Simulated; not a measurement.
**The stack of Ti2CO2 MXene under 1T-CrSSe, shifted by two thirds of the diagonal under a gate**

Aim: charge, voltage and capacitance of the stack of Ti2CO2 MXene under 1T-CrSSe, shifted by two thirds of the diagonal in a field-effect set-up.

Calculated with an electronic-structure code; plane-wave DFT, PBEsol-D3(BJ), built-in PAW.

Report form: the programs' logs are mostly left out.

### Step 1. Starting point

The cell holds 8 atoms: 2 O, 2 Ti, 1 C, 1 Se, 1 Cr and 1 S. Cell: a = 3.113 Å, b = 3.113 Å, c = 52.592 Å, α = 90.0°, β = 90.0°, γ = 120.0°. Regions: layer 1: Ti2CO2 MXene, 5 atoms (2 O, 2 Ti and 1 C); layer 2: 1T-CrSSe, 3 atoms (1 Se, 1 Cr and 1 S). Vacuum lies along c.

### Step 2. Relaxing the slab

The starting cell is a guess, so the in-plane lattice and the atoms are relaxed first, with the slab cut off from its images along the normal.

The input, input.yaml:

```yaml
crystal:
  lattice:
    - [3.11262, 0.0, 0.0]
    - [-1.55631, 2.6956079923, 0.0]
    - [0.0, 0.0, 52.5915215743]
  atoms:
    - { symbol: O, position: [0.3333333333, 0.6666666667, 0.3974024591] }
    - { symbol: Ti, position: [0.6666666667, 0.3333333333, 0.4182852549], spin: 1.0 }
    - { symbol: C, position: [0.0, 0.0, 0.4415451277] }
    - { symbol: Ti, position: [0.3333333333, 0.6666666667, 0.4648050007], spin: 1.0 }
    - { symbol: O, position: [0.6666666667, 0.3333333333, 0.4856877965] }
    - { symbol: Se, position: [0.3333333333, 0.6666666667, 0.5427312117] }
    - { symbol: Cr, position: [0.6666666667, 0.3333333333, 0.5748348972], spin: 3.0 }
    - { symbol: S, position: [0.0, 0.0, 0.6025975409] }
  periodic: [true, true, false]
magnetization:
  spin_polarized: true
kpoints:
  mp_grid: { grid: [12, 12, 1] }
hamiltonian:
  xc: pbesol
  dispersion: d3bj
scf:
  occupations: { method: fermi_dirac, width: 0.05 }
  convergence: { dr2_threshold: 1.0e-09 }
relax:
  f_tol: 0.004
  max_steps: 90
  cell: {}
output:
  write_potential: true
  write_density: true
  volumetric_format: npy
```

The run is started by

```sh
$ dft run input.yaml --threads 4 --pin off --max-ram 12288MiB --backend cpu --events-out ev --progress --plain --runs-dir out
```

It took 6.7 min on 4 threads of Arm Neoverse V1, shared host; peak memory 1.3 GiB; 26 min of CPU time.

Relaxation path:

| step | energy less that of the first step (eV) | largest force component (eV/Å) | volume (Å³) |
| --- | --- | --- | --- |
| 1 | 0.0000 | 3.4499 | 441.26 |
| 2 | -1.0638 | 1.0464 | 408.64 |
| 3 | -1.1524 | 0.6554 | 408.40 |
| 4 | -1.1735 | 0.0654 | 408.77 |
| 5 | -1.1752 | 0.0594 | 408.42 |
| 6 | -1.1765 | 0.0254 | 408.29 |
| 7 | -1.1765 | 0.0640 | 408.26 |
| 8 | -1.1766 | 0.0027 | 408.20 |
| 9* | -1.1668 | 0.0031 | 408.20 |
| 10 | -1.1671 | 0.0114 | 407.76 |
| 11 | -1.1671 | 0.0017 | 407.75 |
| 12* | -1.1668 | 0.0017 | 407.75 |

Relaxation steps marked * repeat the geometry before them on a plane-wave basis chosen anew for their cell, so energy and pressure can jump there. Relaxation step 7 was tried and not accepted.

The run keeps the 6 symmetry operations that it works with, so distortions that break them were not tested.

| cell as run | before | after | change |
| --- | --- | --- | --- |
| a (Å) | 3.113 | 2.992 | -3.9 % |
| b (Å) | 3.113 | 2.992 | -3.9 % |

The atoms that moved most (Å, along periodic axes as changes of fractional coordinates times the final cell, across vacuum about the mean position):

| atom | dx | dy | dz | length |
| --- | --- | --- | --- | --- |
| O1 | 0.000 | 0.000 | 0.272 | 0.272 |
| S8 | 0.000 | 0.000 | -0.266 | 0.266 |
| Cr7 | 0.000 | 0.000 | -0.244 | 0.244 |
| Se6 | 0.000 | 0.000 | -0.235 | 0.235 |
| Ti4 | 0.000 | 0.000 | 0.206 | 0.206 |
| C3 | 0.000 | 0.000 | 0.152 | 0.152 |
| Ti2 | 0.000 | 0.000 | 0.081 | 0.081 |
| O5 | 0.000 | 0.000 | 0.035 | 0.035 |

Numbers from this step:

- energy at zero smearing: -15983.3712 eV

The lattice constant a goes from 3.113 to 2.992 Å.

### Step 3. Gated layer, added electrons 0, start network

The slab is cut off from its images along the normal. A charged sheet stands for each gate, the layer takes the opposite charge, and a barrier ahead of the sheet keeps electrons from leaking to it. The uncharged case sets the zero; a dense mesh is needed because few carriers fill a small part of the zone.

The cell differs from the one that the last finished run ended in (c 52.592 → 51.054 Å).

The input, input.yaml:

```yaml
crystal:
  lattice:
    - [2.9921023961, 0.0, 0.0]
    - [-1.4960511981, 2.5912366858, 0.0]
    - [0.0, 0.0, 51.0535965667]
  atoms:
    - { symbol: O, position: [0.3333333333, 0.6666666667, 0.3995800761] }
    - { symbol: Ti, position: [0.6666666667, 0.3333333333, 0.4173529835] }
    - { symbol: C, position: [0.0, 0.0, 0.442696995] }
    - { symbol: Ti, position: [0.3333333333, 0.6666666667, 0.4677132099] }
    - { symbol: O, position: [0.6666666667, 0.3333333333, 0.4858795491] }
    - { symbol: Se, position: [0.3333333333, 0.6666666667, 0.5393613403] }
    - { symbol: Cr, position: [0.6666666667, 0.3333333333, 0.5722425377] }
    - { symbol: S, position: [0.0, 0.0, 0.6004199239] }
  periodic: [true, true, false]
  symmetry: { detect: true }
kpoints:
  mp_grid: { grid: [42, 42, 1] }
  band_path:
    path: [[0, 0, 0], [0.5, 0, 0], [0.33333333, 0.33333333, 0], [0, 0, 0]]
    npoints: 16
hamiltonian:
  xc: pbesol
  dispersion: d3bj
scf:
  occupations: { method: fermi_dirac, width: 0.05 }
  convergence: { dr2_threshold: 1.0e-10 }
output:
  forces: true
  eigenvalues: true
  dos: { projected: true, e_range: [-3, 3], de: 0.01 }
  write_potential: true
  write_density: true
  volumetric_format: npy
  elf: true
external_charges:
  - { charge: 0, barrier: 10, axis: 3, height: 35.154, sigma: 0.25 }
```

Run time: 3.1 min. Hardware: 4 threads; peak memory 2.3 GiB.

This step gave:

```yaml
energy_at_zero_smearing: -15983.3719 eV
potential_beyond_the_upper_barrier_and_gate_less_the_barrier_from_the_fermi_level: 5.235 eV
```

Running mean over a fixed 2.7 Å (it still follows the layers) of the planar mean; beyond a gate it holds the 10 eV model barrier. The electron's electrostatic potential energy less the Fermi level by z:

| z (Å) | electron's electrostatic potential energy less the Fermi level (eV) |
| --- | --- |
| 4 | 5.66 |
| 5 | 5.66 |
| 6 | 5.66 |
| 7 | 5.66 |
| 8 | 5.66 |
| 9 | 5.66 |
| 10 | 5.66 |
| 11 | 5.66 |
| 12 | 5.66 |
| 13 | 5.66 |
| 14 | 5.66 |
| 15 | 5.66 |
| 16 | 5.66 |
| 17 | 5.66 |
| 18 | 5.60 |
| 19 | 3.52 |
| 20 | -3.07 |
| 21 | -8.46 |
| 22 | -9.87 |
| 23 | -9.66 |
| 24 | -9.35 |
| 25 | -4.78 |
| 26 | -1.19 |
| 27 | -2.69 |
| 28 | -7.51 |
| 29 | -8.94 |
| 30 | -9.34 |
| 31 | -3.96 |
| 32 | 1.30 |
| 33 | 4.94 |
| 34 | 6.06 |
| 35 | 9.66 |
| 36 | 13.4 |
| 37 | 15.2 |
| 38 | 15.2 |
| 39 | 15.2 |
| 40 | 15.2 |
| 41 | 15.2 |
| 42 | 15.2 |
| 43 | 15.2 |
| 44 | 15.2 |
| 45 | 15.2 |
| 46 | 15.2 |
| 47 | 15.2 |

The density of states has structure finer than the step of the table below, so its rows give means over 0.2 eV, whole bins alone (the curve runs from -3 to 1.99 eV). Peaks (eV: height): -2.86: 11.1, 0.55: 12.2, 0.91: 21.1, 1.48: 13.7, 1.56: 14.5, 1.65: 11.9, 1.71: 15.7.

Density of states against energy, zero at the Fermi level; means over each step:

| energy (eV) | density of states (states/eV a cell) |
| --- | --- |
| -2.8 | 6.09 |
| -2.6 | 5.27 |
| -2.4 | 4.90 |
| -2.2 | 5.81 |
| -2.0 | 3.84 |
| -1.8 | 3.60 |
| -1.6 | 2.62 |
| -1.4 | 2.14 |
| -1.2 | 2.26 |
| -1.0 | 2.00 |
| -0.8 | 4.56 |
| -0.6 | 2.40 |
| -0.4 | 1.60 |
| -0.2 | 1.05 |
| 0.0 | 1.38 |
| 0.2 | 3.70 |
| 0.4 | 5.86 |
| 0.6 | 7.05 |
| 0.8 | 6.45 |
| 1.0 | 4.76 |
| 1.2 | 2.38 |
| 1.4 | 7.86 |
| 1.6 | 9.83 |
| 1.8 | 5.79 |

Projected DOS per atom over height of the atomic layer and energy from the Fermi level. Layers: O Ti C Ti O Se Cr S from below.

Ten even steps from '0' (0.00 states/eV) to '9' (3.69 states/eV), each cell a mean:
```
03030021
09080021
08080111
01010000
01010291
01020150
03040180
01010150
00010010
00000010
00000020
00000141
00000161
00000020
00100010
00100010
00200010
01310111
11411111
00200222
00200242
00100433
```
Columns: height of the atomic layer (Å) from 20.4 to 30.7 (not evenly spaced); rows upwards: energy from the Fermi level (eV) from -2.98 to 1.97.

The electronic bands at the labelled points (eV, zero at the Fermi level):

| point | band 35 | band 36 | band 37 | band 38 | band 39 | band 40 | band 41 | band 42 |
| --- | --- | --- | --- | --- | --- | --- | --- | --- |
| Γ | -0.70 | -0.70 | -0.27 | -0.27 | 0.43 | 0.43 | 1.32 | 1.32 |
| halfway | -1.71 | -1.68 | -1.14 | -1.13 | 0.28 | 0.49 | 1.20 | 1.31 |
| M | -2.15 | -1.79 | -1.66 | -0.77 | -0.02 | 0.53 | 0.92 | 1.40 |
| halfway | -2.94 | -2.79 | -2.43 | -0.44 | 0.57 | 0.64 | 0.83 | 1.44 |
| K | -3.36 | -3.22 | -3.07 | 0.07 | 0.35 | 0.54 | 1.01 | 1.40 |
| halfway | -2.45 | -1.95 | -1.81 | -0.61 | 0.29 | 0.57 | 0.89 | 1.46 |
| Γ | -0.70 | -0.70 | -0.27 | -0.27 | 0.43 | 0.43 | 1.32 | 1.32 |

ELF in the ca plane at fractional y = 0.333, with atoms of Ti and O and Cr within 0.2 Å of it. It is the smooth field of the valence electrons, not physical close to the nuclei.

Ten even steps from '0' (0.00) to '9' (0.93), each cell a mean:
```
00000000000000001212442353113788500245542342
00000000000000000026455111137778720012323797
00000000000000000036135111147648830001214998
00000000000000000015554122126878720123323786
00000000000000012322332354113677401356642232
00000000000000024663114775211122103677764213
00000000000000135775225785221000004787775334
00000000000000024652113675211133102677764112
```
Columns run along c (16.0 Å, from fractional 0.27 to 0.59 of the cell), rows up along a (3.0 Å). Atoms in or near the plane, at fractional coordinates: Ti at (0.42, 0.67), O at (0.49, 0.67), Cr at (0.57, 0.67).

Electrostatic potential energy in the ca plane at fractional y = 0.333, with atoms of Ti and O and Cr within 0.2 Å of it. With pseudopotentials it is smooth inside the atoms' cores, unlike the true potential.

Ten even steps from '0' (-46 eV) to '9' (10 eV), each cell a mean:
```
64224677766556788776666322467777888888888999
41001577776101688777764000267778888888888999
30001477775000588777763000157778888888888999
51002577776202688777764100267778888888888999
64334677666656787776666433566777888888888999
76666766654677787765456666665677888888888999
77777766544567787764456777765567888888888999
76666766655677787765566666666677888888888999
```
Columns run along c (16.0 Å, from fractional 0.40 to 0.71 of the cell; values clipped at the 3rd and 97th percentile), rows up along a (3.0 Å). Atoms in or near the plane, at fractional coordinates: Ti at (0.42, 0.67), O at (0.49, 0.67), Cr at (0.57, 0.67).

Valence density in the ca plane at fractional y = 0.333, with atoms of Ti and O and Cr within 0.2 Å of it. It is the smooth field of the valence electrons, not physical close to the nuclei.

Ten steps, logarithmic in the rise over the least value, from '0' (0 e/Å³) to '9' (18 e/Å³), each cell a mean:
```
23553221112343200012222454322110000000000000
26776211113676310011123798521100000000000000
37886211113677410001124899621100000000000000
25775211113565310011123687521100000000000000
23443222112343100112222344322210000000000000
22222222222211000123322222223221000000000000
22212233232110000123332111233321000000000000
22222222222221000122322222223211000000000000
```
Columns run along c (16.0 Å, from fractional 0.40 to 0.71 of the cell), rows up along a (3.0 Å). Atoms in or near the plane, at fractional coordinates: Ti at (0.42, 0.67), O at (0.49, 0.67), Cr at (0.57, 0.67).

There is no gap.

### Step 4. Gated layer, added electrons 1×10¹³ per cm², start atoms

Edit input.yaml of step 3 so:

```diff
@@ -16,7 +16,5 @@
   symmetry: { detect: true }
+total_charge: -0.007753
 kpoints:
   mp_grid: { grid: [42, 42, 1] }
-  band_path:
-    path: [[0, 0, 0], [0.5, 0, 0], [0.33333333, 0.33333333, 0], [0, 0, 0]]
-    npoints: 16
 hamiltonian:
@@ -30,3 +28,2 @@
   eigenvalues: true
-  dos: { projected: true, e_range: [-3, 3], de: 0.01 }
   write_potential: true
@@ -34,4 +31,4 @@
   volumetric_format: npy
-  elf: true
 external_charges:
   - { charge: 0, barrier: 10, axis: 3, height: 35.154, sigma: 0.25 }
+  - { charge: 0.007753, axis: 3, height: 36.654, sigma: 0.5 }
```

Run time: 3.8 min. Hardware: 4 threads; peak memory 2.3 GiB; 15 min of CPU time.

This step gave:

```
energy at zero smearing                                                             : -15983.4092 eV
potential beyond the upper barrier and gate, less the barrier, from the Fermi level : 4.337 eV
```

Against the uncharged case this takes +0.90 V.

### Step 5. Gated layer, added electrons 2×10¹³ per cm², start atoms

Edit input.yaml of step 4 so:

```diff
@@ -16,3 +16,3 @@
   symmetry: { detect: true }
-total_charge: -0.007753
+total_charge: -0.015506
 kpoints:
@@ -33,2 +33,2 @@
   - { charge: 0, barrier: 10, axis: 3, height: 35.154, sigma: 0.25 }
-  - { charge: 0.007753, axis: 3, height: 36.654, sigma: 0.5 }
+  - { charge: 0.015506, axis: 3, height: 36.654, sigma: 0.5 }
```

Run time: 3.4 min. Hardware: 4 threads; peak memory 2.3 GiB.

Against the uncharged case this takes +1.79 V.

### Step 6. Gated layer, added electrons 4×10¹³ per cm², start atoms

Edit input.yaml of step 5 so:

```diff
@@ -16,3 +16,3 @@
   symmetry: { detect: true }
-total_charge: -0.015506
+total_charge: -0.031013
 kpoints:
@@ -33,2 +33,2 @@
   - { charge: 0, barrier: 10, axis: 3, height: 35.154, sigma: 0.25 }
-  - { charge: 0.015506, axis: 3, height: 36.654, sigma: 0.5 }
+  - { charge: 0.031013, axis: 3, height: 36.654, sigma: 0.5 }
```

It took 3.5 min on 4 threads; peak memory 2.3 GiB; 14 min of CPU time.

Against the uncharged case this takes +3.57 V.

### Step 7. Gated layer, added electrons 7×10¹³ per cm², start atoms

Edit input.yaml of step 6 so:

```diff
@@ -16,3 +16,3 @@
   symmetry: { detect: true }
-total_charge: -0.031013
+total_charge: -0.054273
 kpoints:
@@ -33,2 +33,2 @@
   - { charge: 0, barrier: 10, axis: 3, height: 35.154, sigma: 0.25 }
-  - { charge: 0.031013, axis: 3, height: 36.654, sigma: 0.5 }
+  - { charge: 0.054273, axis: 3, height: 36.654, sigma: 0.5 }
```

Elapsed: 3.7 min, on 4 threads; peak memory 2.3 GiB.

Against the uncharged case this takes +6.18 V.

### Step 8. Gated layer, added electrons 11×10¹³ per cm², start atoms

Edit input.yaml of step 7 so:

```diff
@@ -16,3 +16,3 @@
   symmetry: { detect: true }
-total_charge: -0.054273
+total_charge: -0.085286
 kpoints:
@@ -33,2 +33,2 @@
   - { charge: 0, barrier: 10, axis: 3, height: 35.154, sigma: 0.25 }
-  - { charge: 0.054273, axis: 3, height: 36.654, sigma: 0.5 }
+  - { charge: 0.085286, axis: 3, height: 36.654, sigma: 0.5 }
```

Wall time 4.2 min (4 threads); peak memory 2.3 GiB; 17 min of CPU time.

Against the uncharged case this takes +9.53 V.

### Step 9. Gated layer, added electrons -2×10¹³ per cm²

Edit input.yaml of step 8 so:

```diff
@@ -16,5 +16,8 @@
   symmetry: { detect: true }
-total_charge: -0.085286
+total_charge: 0.015506
 kpoints:
   mp_grid: { grid: [42, 42, 1] }
+  band_path:
+    path: [[0, 0, 0], [0.5, 0, 0], [0.33333333, 0.33333333, 0], [0, 0, 0]]
+    npoints: 16
 hamiltonian:
@@ -28,2 +31,3 @@
   eigenvalues: true
+  dos: { projected: true, e_range: [-3, 3], de: 0.01 }
   write_potential: true
@@ -31,4 +35,5 @@
   volumetric_format: npy
+  elf: true
 external_charges:
   - { charge: 0, barrier: 10, axis: 3, height: 35.154, sigma: 0.25 }
-  - { charge: 0.085286, axis: 3, height: 36.654, sigma: 0.5 }
+  - { charge: -0.015506, axis: 3, height: 36.654, sigma: 0.5 }
```

Elapsed: 4.3 min, on 4 threads; peak memory 2.2 GiB.

The density of states has structure finer than the step of the table below, so its rows give means over 0.1 eV, whole bins alone (the curve runs from -3 to 1.99 eV). Peaks (eV: height): -2.17: 10.5, 0.56: 14.1, 0.92: 17.0, 1.45: 13.1, 1.56: 15.0, 1.65: 11.8, 1.71: 15.0.

Density of states against energy, zero at the Fermi level; means over each step:

| energy (eV) | density of states (states/eV a cell) |
| --- | --- |
| -2.9 | 6.10 |
| -2.8 | 5.92 |
| -2.7 | 6.11 |
| -2.6 | 5.01 |
| -2.5 | 4.20 |
| -2.4 | 4.75 |
| -2.3 | 5.37 |
| -2.2 | 6.76 |
| -2.1 | 4.69 |
| -2.0 | 3.80 |
| -1.9 | 4.16 |
| -1.8 | 3.57 |
| -1.7 | 2.75 |
| -1.6 | 2.75 |
| -1.5 | 2.29 |
| -1.4 | 2.10 |
| -1.3 | 2.47 |
| -1.2 | 2.38 |
| -1.1 | 1.73 |
| -1.0 | 1.85 |
| -0.9 | 2.29 |
| -0.8 | 4.21 |
| -0.7 | 4.85 |
| -0.6 | 2.48 |
| -0.5 | 1.99 |
| -0.4 | 1.66 |
| -0.3 | 1.35 |
| -0.2 | 1.07 |
| -0.1 | 0.930 |
| 0.0 | 1.55 |
| 0.1 | 1.80 |
| 0.2 | 3.49 |
| 0.3 | 5.67 |
| 0.4 | 4.24 |
| 0.5 | 9.33 |
| 0.6 | 8.13 |
| 0.7 | 3.76 |
| 0.8 | 3.88 |
| 0.9 | 11.9 |
| 1.0 | 2.71 |
| 1.1 | 2.31 |
| 1.2 | 2.45 |
| 1.3 | 3.11 |
| 1.4 | 7.14 |
| 1.5 | 11.7 |
| 1.6 | 9.43 |
| 1.7 | 10.1 |
| 1.8 | 4.73 |
| 1.9 | 3.86 |

Against the uncharged case this takes -1.81 V.

### Step 10. Gated layer, added electrons -6×10¹³ per cm²

Edit input.yaml of step 9 so:

```diff
@@ -16,3 +16,3 @@
   symmetry: { detect: true }
-total_charge: 0.015506
+total_charge: 0.046519
 kpoints:
@@ -38,2 +38,2 @@
   - { charge: 0, barrier: 10, axis: 3, height: 35.154, sigma: 0.25 }
-  - { charge: -0.015506, axis: 3, height: 36.654, sigma: 0.5 }
+  - { charge: -0.046519, axis: 3, height: 36.654, sigma: 0.5 }
```

Elapsed: 4.1 min, on 4 threads; peak memory 2.2 GiB; 16 min of CPU time.

(Continued in part 2 of 2.)

[Logs are printed without paths, hosts, clocks, repeated set-up lines and the standing remarks that a program may print on its own settings, such as how far it seeks lower states.]

[Hosts, paths, dates, database ids (printed as entryN), source tags and the programs' standing remarks are cut or masked in the printed files.]

[Maps of the electrostatic potential energy from the program leave out the sawtooth potential of an applied field or a dipole correction, so their vacuum need not be flat; planar profiles and work functions include it.]

[The density of states shown here was stored with 400 of the rows of the run's finer table, so its peaks can read low, often by over a quarter, or be missed, and its means over a window can be off by a tenth or more.]
